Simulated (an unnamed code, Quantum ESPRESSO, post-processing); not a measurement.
# 1T-PdS2, layer by layer, part 3 of 8

What does each added layer of 1T-PdS2 bring in screening, and what does it do to the gap?

Quantum ESPRESSO 7.5; plane-wave DFT, PBE, GBRV ultrasoft pseudopotentials; geometry by the unnamed code with PAW datasets.

So far. Step 3 (SCF with pw.x, 1 layer: no field): The run needed 13 iterations to bring the estimated error under 1e-09 Ry; the largest force on any atom, held or free, is 0.06 eV/Å. Step 6 (Potential by pp.x, 1 layer): The slope in the vacuum is 0.100 eV/Å for an applied 0.10 V/Å, as it should be.

**7. Bands along a path, 1 layer: no field**

The density is frozen and the levels are solved along a path.

Input file n1.f0.bands.in:

```
&control
  prefix = 'n1.f0.bands'
  outdir = './out'
  pseudo_dir = './pseudo'
  calculation = 'bands'
  tefield = .true.
  dipfield = .true.
/
&system
  ibrav = 0
  nat = 3
  ntyp = 2
  ecutwfc = 40
  ecutrho = 200
  occupations = 'smearing'
  smearing = 'fd'
  degauss = 0.004
  edir = 3
  emaxpos = 0.97
  eopreg = 0.04
  eamp = 0.0
  nbnd = 18
/
&electrons
  conv_thr = 1e-07
  mixing_beta = 0.4
  electron_maxstep = 120
  mixing_mode = 'local-TF'
/
ATOMIC_SPECIES
  S   32.0600  s_pbe_v1.4.uspp.F.UPF
  Pd  106.4200  pd_pbe_v1.4.uspp.F.UPF
CELL_PARAMETERS angstrom
  3.55228145380575 0.00000000000000 0.00000000000000
  -1.77614072690288 3.07636598038810 0.00000000000000
  0.00000000000000 0.00000000000000 19.17826322250000
ATOMIC_POSITIONS crystal
  S   0.666666666667 0.333333333333 0.435302520130
  Pd  0.000000000000 0.000000000000 0.499999964841
  S   0.333333333333 0.666666666667 0.564697515029
K_POINTS crystal_b
4
  0.0000000000 0.0000000000 0.0000000000 12
  0.5000000000 0.0000000000 0.0000000000 12
  0.3333333333 0.3333333333 0.0000000000 12
  0.0000000000 0.0000000000 0.0000000000 1
```

Started as:

```sh
$ cp -r out/n1.f0.save out/n1.f0.bands.save
$ cp out/n1.f0.xml out/n1.f0.bands.xml
$ OMP_NUM_THREADS=1 mpirun -n 4 pw.x -nk 4 -in n1.f0.bands.in > n1.f0.bands.out
```

Log:

```text
[banner, memory and clock lines left out]
Program PWSCF v.7.5 starts

          URL

     Presently no symmetry can be used with electric field

     Atomic positions and unit cell read from directory:
     ./out/n1.f0.bands.save/

     G-vector sticks info

     bravais-lattice index     =            0
     lattice parameter (alat)  =       6.7128  a.u.
     unit-cell volume          =    1414.3316 (a.u.)^3
     number of atoms/cell      =            3
     number of atomic types    =            2
     number of electrons       =        28.00
     number of Kohn-Sham states=           18
     kinetic-energy cutoff     =      40.0000  Ry
     charge density cutoff     =     200.0000  Ry
     Exchange-correlation=  SLA  PW   PBX  PBC
                           (   1   4   3   4   0   0   0)

     celldm(1)=   6.712839  celldm(2)=   0.000000  celldm(3)=   0.000000
     celldm(4)=   0.000000  celldm(5)=   0.000000  celldm(6)=   0.000000

     crystal axes: (cart. coord. in units of alat)
               a(1) = (   1.000000   0.000000   0.000000 )
               a(2) = (  -0.500000   0.866025   0.000000 )
               a(3) = (   0.000000   0.000000   5.398858 )

     reciprocal axes: (cart. coord. in units 2 pi/alat)
               b(1) = (  1.000000  0.577350 -0.000000 )
               b(2) = (  0.000000  1.154701  0.000000 )
               b(3) = (  0.000000 -0.000000  0.185224 )

     PseudoPot. # 1 for S  read from file:
     ./pseudo/s_pbe_v1.4.uspp.F.UPF
     Pseudo is Ultrasoft + core correction, Zval =  6.0
     Generated by new atomic code, or converted to UPF format
     Using radial grid of  907 points,  6 beta functions with:
                l(1) =   0
                l(2) =   0
                l(3) =   1
                l(4) =   1
                l(5) =   2
                l(6) =   2
     Q(r) pseudized with  8 coefficients,  rinner =    1.300   1.300   1.300
                                                       1.300   1.300

     PseudoPot. # 2 for Pd read from file:
     ./pseudo/pd_pbe_v1.4.uspp.F.UPF
     Pseudo is Ultrasoft + core correction, Zval = 16.0
     Generated by new atomic code, or converted to UPF format
     Using radial grid of  887 points,  6 beta functions with:
                l(1) =   0
                l(2) =   0
                l(3) =   1
                l(4) =   1
                l(5) =   2
                l(6) =   2
     Q(r) pseudized with  8 coefficients,  rinner =    1.130   1.130   1.130
                                                       1.130   1.130

     atomic species   valence    mass     pseudopotential
     S                 6.00    32.06000     S ( 1.00)
     Pd               16.00   106.42000     Pd( 1.00)

     No symmetry found

   Cartesian axes

     site n.     atom                  positions (alat units)
         1        S      tau(   1) = (   0.5000000   0.2886751   2.3501365  )
         2        Pd     tau(   2) = (   0.0000000   0.0000000   2.6994288  )
         3        S      tau(   3) = (  -0.0000000   0.5773503   3.0487217  )

     number of k points=    37  Fermi-Dirac smearing, width (Ry)=  0.0040
                       cart. coord. in units 2pi/alat
        k(    1) = (   0.0000000   0.0000000   0.0000000), wk =   0.0540541
        k(    2) = (   0.0416667   0.0240563   0.0000000), wk =   0.0540541
        k(    3) = (   0.0833333   0.0481125   0.0000000), wk =   0.0540541
        k(    4) = (   0.1250000   0.0721688   0.0000000), wk =   0.0540541
        k(    5) = (   0.1666667   0.0962250   0.0000000), wk =   0.0540541
        k(    6) = (   0.2083333   0.1202813   0.0000000), wk =   0.0540541
        k(    7) = (   0.2500000   0.1443376   0.0000000), wk =   0.0540541
        k(    8) = (   0.2916667   0.1683938   0.0000000), wk =   0.0540541
        k(    9) = (   0.3333333   0.1924501   0.0000000), wk =   0.0540541
        k(   10) = (   0.3750000   0.2165064   0.0000000), wk =   0.0540541
        k(   11) = (   0.4166667   0.2405626   0.0000000), wk =   0.0540541
        k(   12) = (   0.4583333   0.2646189   0.0000000), wk =   0.0540541
        k(   13) = (   0.5000000   0.2886751   0.0000000), wk =   0.0540541
        k(   14) = (   0.4861111   0.3127314   0.0000000), wk =   0.0540541
        k(   15) = (   0.4722222   0.3367877   0.0000000), wk =   0.0540541
        k(   16) = (   0.4583333   0.3608439   0.0000000), wk =   0.0540541
        k(   17) = (   0.4444444   0.3849002   0.0000000), wk =   0.0540541
        k(   18) = (   0.4305556   0.4089564   0.0000000), wk =   0.0540541
        k(   19) = (   0.4166667   0.4330127   0.0000000), wk =   0.0540541
        k(   20) = (   0.4027778   0.4570690   0.0000000), wk =   0.0540541
        k(   21) = (   0.3888889   0.4811252   0.0000000), wk =   0.0540541
        k(   22) = (   0.3750000   0.5051815   0.0000000), wk =   0.0540541
        k(   23) = (   0.3611111   0.5292377   0.0000000), wk =   0.0540541
        k(   24) = (   0.3472222   0.5532940   0.0000000), wk =   0.0540541
        k(   25) = (   0.3333333   0.5773503   0.0000000), wk =   0.0540541
        k(   26) = (   0.3055556   0.5292377   0.0000000), wk =   0.0540541
        k(   27) = (   0.2777778   0.4811252   0.0000000), wk =   0.0540541
        k(   28) = (   0.2500000   0.4330127   0.0000000), wk =   0.0540541
        k(   29) = (   0.2222222   0.3849002   0.0000000), wk =   0.0540541
        k(   30) = (   0.1944444   0.3367877   0.0000000), wk =   0.0540541
        k(   31) = (   0.1666667   0.2886751   0.0000000), wk =   0.0540541
        k(   32) = (   0.1388889   0.2405626   0.0000000), wk =   0.0540541
        k(   33) = (   0.1111111   0.1924501   0.0000000), wk =   0.0540541
        k(   34) = (   0.0833333   0.1443376   0.0000000), wk =   0.0540541
        k(   35) = (   0.0555556   0.0962250   0.0000000), wk =   0.0540541
        k(   36) = (   0.0277778   0.0481125   0.0000000), wk =   0.0540541
        k(   37) = (   0.0000000   0.0000000   0.0000000), wk =   0.0540541

     Dense  grid:    67327 G-vectors     FFT dimensions: (  32,  32, 180)

     Smooth grid:    48475 G-vectors     FFT dimensions: (  27,  27, 150)

     The potential is recalculated from file :
     ./out/n1.f0.bands.save/charge-density

     negative rho (up, down):  8.626E-02 0.000E+00

     Adding external electric field

     Computed dipole along edir(3) :
        Dipole                0.0000 Ry au,          0.0000 Debye
        Dipole field          0.0000 Ry au,

        Potential amp.       -0.0000 Ry
        Total length         34.7920 bohr

     Starting wfcs are   20 randomized atomic wfcs

     Band Structure Calculation
     Davidson diagonalization with overlap

[...]
3.3599   3.6605

          k = 0.1250 0.0722 0.0000 (  6053 PWs)   bands (ev):

   -53.1562 -53.1542 -53.0666 -15.6783 -14.0395  -7.4835  -7.3852  -7.0670
    -5.5118  -5.4005  -3.6648  -2.6624  -2.5347  -2.4190  -0.5320   0.0036
     3.5306   3.7906

          k = 0.1667 0.0962 0.0000 (  6054 PWs)   bands (ev):

   -53.1580 -53.1547 -53.0663 -15.5551 -14.0503  -7.4721  -7.3182  -6.9461
    -5.6826  -5.4455  -3.8797  -2.6659  -2.5137  -2.4843  -0.8772  -0.0734
     3.7413   3.9598

          k = 0.2083 0.1203 0.0000 (  6032 PWs)   bands (ev):

   -53.1602 -53.1552 -53.0661 -15.4046 -14.0641  -7.4480  -7.2441  -6.8027
    -5.9058  -5.4766  -4.0695  -2.8068  -2.6003  -2.4764  -1.1106  -0.1262
     3.9686   4.1630

          k = 0.2500 0.1443 0.0000 (  6022 PWs)   bands (ev):

   -53.1625 -53.1558 -53.0657 -15.2332 -14.0805  -7.4153  -7.1718  -6.6612
    -6.1412  -5.4793  -4.2087  -3.0343  -2.7701  -2.5654  -1.1394  -0.1472
     4.1273   4.4123

          k = 0.2917 0.1684 0.0000 (  6036 PWs)   bands (ev):

   -53.1648 -53.1564 -53.0654 -15.0492 -14.0993  -7.3990  -7.1103  -6.6184
    -6.2449  -5.4411  -4.2924  -3.3615  -2.9865  -2.7300  -1.0059  -0.1401
     4.1029   4.7310

          k = 0.3333 0.1925 0.0000 (  6056 PWs)   bands (ev):

   -53.1669 -53.1570 -53.0652 -14.8635 -14.1201  -7.4588  -7.0655  -6.6729
    -6.1383  -5.3553  -4.3237  -3.7467  -3.2354  -2.9180  -0.8085  -0.1154
     3.9918   5.0979

          k = 0.3750 0.2165 0.0000 (  6046 PWs)   bands (ev):

   -53.1688 -53.1574 -53.0649 -14.6886 -14.1431  -7.6166  -7.0383  -6.6218
    -5.9962  -5.2239  -4.3046  -4.1308  -3.5001  -3.1215  -0.6100  -0.0843
     3.9025   5.1319

          k = 0.4167 0.2406 0.0000 (  6056 PWs)   bands (ev):

   -53.1702 -53.1578 -53.0647 -14.5383 -14.1692  -7.7954  -7.0248  -6.4740
    -5.9015  -5.0605  -4.4622  -4.2359  -3.7600  -3.3341  -0.4464  -0.0559
     3.8642   4.9269

          k = 0.4583 0.2646 0.0000 (  6052 PWs)   bands (ev):

   -53.1711 -53.1580 -53.0646 -14.4278 -14.1975  -7.9252  -7.0195  -6.2912
    -5.8971  -4.8981  -4.6875  -4.1314  -3.9801  -3.5309  -0.3397  -0.0366
     3.8661   4.7493

          k = 0.5000 0.2887 0.0000 (  6058 PWs)   bands (ev):

   -53.1714 -53.1581 -53.0646 -14.3822 -14.2143  -7.9718  -7.0182  -6.1783
    -5.9423  -4.8183  -4.7660  -4.0791  -4.0639  -3.6300  -0.3028  -0.0297
     3.8742   4.6807

          k = 0.4861 0.3127 0.0000 (  6066 PWs)   bands (ev):

   -53.1713 -53.1582 -53.0646 -14.3794 -14.2143  -7.9637  -7.0229  -6.1758
    -5.9372  -4.8141  -4.7757  -4.2589  -3.8985  -3.6248  -0.3057  -0.0568
     3.9006   4.7200

          k = 0.4722 0.3368 0.0000 (  6070 PWs)   bands (ev):

   -53.1712 -53.1584 -53.0645 -14.3711 -14.2141  -7.9396  -7.0363  -6.1686
    -5.9231  -4.8122  -4.8012  -4.4462  -3.7463  -3.6100  -0.3148  -0.1335
     3.9785   4.8328

          k = 0.4583 0.3608 0.0000 (  6062 PWs)   bands (ev):

   -53.1710 -53.1588 -53.0645 -14.3577 -14.2138  -7.8997  -7.0562  -6.1572
    -5.9023  -4.9043  -4.7788  -4.5983  -3.6169  -3.5879  -0.3310  -0.2479
     4.1038   5.0049

          k = 0.4444 0.3849 0.0000 (  6044 PWs)   bands (ev):

   -53.1707 -53.1594 -53.0645 -14.3398 -14.2133  -7.8446  -7.0799  -6.1433
    -5.8781  -5.0741  -4.7462  -4.6861  -3.5621  -3.5112  -0.3842  -0.3554
     4.2697   5.2173

          k = 0.4306 0.4090 0.0000 (  6046 PWs)   bands (ev):

   -53.1704 -53.1601 -53.0645 -14.3184 -14.2127  -7.7749  -7.1048  -6.1300
    -5.8536  -5.2846  -4.7378  -4.7035  -3.5368  -3.4289  -0.5255  -0.3888
     4.4664   5.4494

          k = 0.4167 0.4330 0.0000 (  6050 PWs)   bands (ev):

   -53.1699 -53.1608 -53.0644 -14.2946 -14.2118  -7.6920  -7.1282  -6.1247
    -5.8310  -5.4968  -4.7792  -4.6519  -3.5165  -3.3689  -0.6567  -0.4313
     4.6807   5.6837

          k = 0.4028 0.4571 0.0000 (  6054 PWs)   bands (ev):

   -53.1694 -53.1617 -53.0644 -14.2700 -14.2106  -7.5974  -7.1484  -6.1462
    -5.8115  -5.6782  -4.8182  -4.5945  -3.5040  -3.3303  -0.7649  -0.4826
     4.8958   5.9091

          k = 0.3889 0.4811 0.0000 (  6050 PWs)   bands (ev):

   -53.1689 -53.1626 -53.0643 -14.2461 -14.2091  -7.4938  -7.1640  -6.2275
    -5.7958  -5.7880  -4.8561  -4.5362  -3.4994  -3.3120  -0.8409  -0.5413
     5.0915   6.1223

          k = 0.3750 0.5052 0.0000 (  6061 PWs)   bands (ev):

   -53.1682 -53.1635 -53.0643 -14.2249 -14.2071  -7.3855  -7.1741  -6.3672
    -5.8210  -5.7842  -4.8920  -4.4840  -3.4980  -3.3131  -0.8804  -0.6053
     5.2471   6.3230

          k = 0.3611 0.5292 0.0000 (  6051 PWs)   bands (ev):

   -53.1676 -53.1645 -53.0643 -14.2084 -14.2046  -7.2811  -7.1785  -6.5182
    -5.8159  -5.7774  -4.9232  -4.4448  -3.4904  -3.3324  -0.8837  -0.6721
     5.3487   6.4643

          k = 0.3472 0.5533 0.0000 (  6049 PWs)   bands (ev):

   -53.1669 -53.1653 -53.0643 -14.2015 -14.1987  -7.1988  -7.1773  -6.6372
    -5.7993  -5.7767  -4.9457  -4.4234  -3.4666  -3.3686  -0.8555  -0.7389
     5.3982   6.5350

          k = 0.3333 0.5774 0.0000 (  6039 PWs)   bands (ev):

   -53.1661 -53.1661 -53.0643 -14.1978 -14.1977  -7.1712  -7.1712  -6.6833
    -5.7840  -5.7840  -4.9544  -4.4180  -3.4201  -3.4201  -0.8030  -0.8030
     5.4108   6.6376

          k = 0.3056 0.5292 0.0000 (  6053 PWs)   bands (ev):

   -53.1674 -53.1646 -53.0643 -14.2294 -14.1879  -7.2703  -7.1484  -6.5637
    -5.8307  -5.7808  -4.9110  -4.4150  -3.5563  -3.2649  -0.9130  -0.6597
     5.3851   6.2110

          k = 0.2778 0.4811 0.0000 (  6053 PWs)   bands (ev):

   -53.1681 -53.1630 -53.0644 -14.3133 -14.1746  -7.3640  -7.1243  -6.4006
    -5.9184  -5.8156  -4.7803  -4.3488  -3.7003  -3.0638  -0.9873  -0.5220
     5.3380   5.7455

          k = 0.2500 0.4330 0.0000 (  6049 PWs)   bands (ev):

   -53.1681 -53.1614 -53.0646 -14.4500 -14.1581  -7.3725  -7.1201  -6.3273
    -6.0100  -5.8548  -4.6134  -4.1810  -3.7736  -2.8565  -1.0173  -0.4471
     5.2766   5.3680

          k = 0.2222 0.3849 0.0000 (  6023 PWs)   bands (ev):

   -53.1673 -53.1599 -53.0648 -14.6307 -14.1387  -7.3097  -7.1557  -6.3560
    -6.0533  -5.8852  -4.5043  -3.9199  -3.6755  -2.6696  -0.9968  -0.4690
     5.0786   5.1723

          k = 0.1944 0.3368 0.0000 (  6037 PWs)   bands (ev):

   -53.1659 -53.1585 -53.0651 -14.8398 -14.1176  -7.2296  -7.2272  -6.4364
    -6.0243  -5.9115  -4.4485  -3.5899  -3.4274  -2.5217  -0.9186  -0.5842
     4.8344   4.9443

          k = 0.1667 0.2887 0.0000 (  6059 PWs)   bands (ev):

   -53.1639 -53.1572 -53.0654 -15.0593 -14.0962  -7.3175  -7.1886  -6.5484
    -5.9346  -5.8834  -4.3681  -3.2236  -3.1464  -2.4276  -0.7768  -0.7462
     4.5878   4.5947

          k = 0.1389 0.2406 0.0000 (  6039 PWs)   bands (ev):

   -53.1616 -53.1561 -53.0658 -15.2723 -14.0760  -7.3946  -7.2166  -6.6981
    -5.8085  -5.7657  -4.2278  -2.9040  -2.8707  -2.4027  -0.8680  -0.5777
     4.2331   4.3293

          k = 0.1111 0.1925 0.0000 (  6025 PWs)   bands (ev):

   -53.1592 -53.1552 -53.0662 -15.4646 -14.0583  -7.4479  -7.2838  -6.8639
    -5.6677  -5.6089  -4.0216  -2.7210  -2.6011  -2.4602  -0.8387  -0.3486
     3.9071   4.0804

          k = 0.0833 0.1443 0.0000 (  6027 PWs)   bands (ev):

   -53.1569 -53.1545 -53.0665 -15.6248 -14.0441  -7.4759  -7.3594  -7.0153
    -5.5311  -5.4727  -3.7700  -2.5942  -2.5878  -2.4503  -0.6094  -0.1310
     3.6296   3.8644

          k = 0.0556 0.0962 0.0000 (  6045 PWs)   bands (ev):

   -53.1551 -53.1540 -53.0667 -15.7448 -14.0339  -7.4848  -7.4243  -7.1327
    -5.4161  -5.3795  -3.5251  -2.7431  -2.4865  -2.3966  -0.2657   0.0377
     3.4083   3.6963

          k = 0.0278 0.0481 0.0000 (  6047 PWs)   bands (ev):

   -53.1540 -53.1537 -53.0669 -15.8190 -14.0278  -7.4842  -7.4676  -7.2058
    -5.3389  -5.3279  -3.3508  -2.8566  -2.4120  -2.3835   0.0437   0.1385
     3.2592   3.5847

          k = 0.0000 0.0000 0.0000 (  6037 PWs)   bands (ev):

   -53.1536 -53.1536 -53.0669 -15.8441 -14.0258  -7.4828  -7.4828  -7.2305
    -5.3116  -5.3116  -3.2890  -2.8984  -2.3821  -2.3821   0.1709   0.1709
     3.2055   3.5430

     XML data file, pseudopotentials, collected wavefunctions

```

Hardware: 4 MPI ranks of Intel Xeon Platinum 8559C (Emerald Rapids), shared host.

This step gave:

* dipole along the normal: 0 e·Å
* valence top, on the run's zero: -2.382 eV
* conduction bottom, on the run's zero: -1.139 eV

Band numbers count within the set of bands kept for display. The electronic bands at the labelled points (eV, zero at the highest filled level of the SCF mesh; v1 is the highest filled band, c1 the lowest empty one):

```csv
point,v4,v3,v2,v1,c1,c2,c3,c4
Γ,-0.91,-0.52,0.00,0.00,2.55,2.55,5.59,5.92
halfway,-1.83,-0.65,-0.39,-0.18,1.24,2.23,6.51,6.79
M,-2.38,-1.70,-1.68,-1.25,2.08,2.35,6.26,7.06
halfway,-2.40,-2.27,-1.13,-0.99,1.73,1.95,7.06,8.07
K,-2.57,-2.04,-1.04,-1.04,1.58,1.58,7.79,9.02
halfway,-1.99,-0.84,-0.76,-0.05,1.61,1.64,6.97,6.98
Γ,-0.91,-0.52,0.00,0.00,2.55,2.55,5.59,5.92
```

Along this path the valence top lies at Γ and the conduction bottom between Γ and M.

**8. Polarisability from the dipole between 0 and 0.1 V/A, 1 layer**

This step gave:

- change of slope in the vacuum: 0.10000 eV/Å
- polarisability a cell: 3.912 Å³
- sheet polarisability 4πα/A: 4.499 Å

The change of the potential energy, second field less first by z:

```csv
z (Å),"change of the potential energy, second field less first (eV)"
0,-0.366
1,-0.633
2,-0.533
3,-0.433
4,-0.333
5,-0.234
6,-0.136
7,-0.0492
8,-0.00682
9,-3.7e-5
10,-1.2e-5
11,0.00405
12,0.0377
13,0.119
14,0.217
15,0.317
16,0.417
17,0.517
18,0.617
19,-0.0431
```

[end of part 3 of 8]

[Logs are printed without paths, hosts, clocks, repeated set-up lines and the standing remarks that a program may print on its own settings, such as how far it seeks lower states.]

[Hosts, paths, dates, database ids (printed as entryN), source tags and the programs' standing remarks are cut or masked in the printed files.]

[Maps of the electrostatic potential energy from the unnamed code leave out the sawtooth potential of an applied field or a dipole correction, so their vacuum need not be flat; planar profiles and work functions include it.]
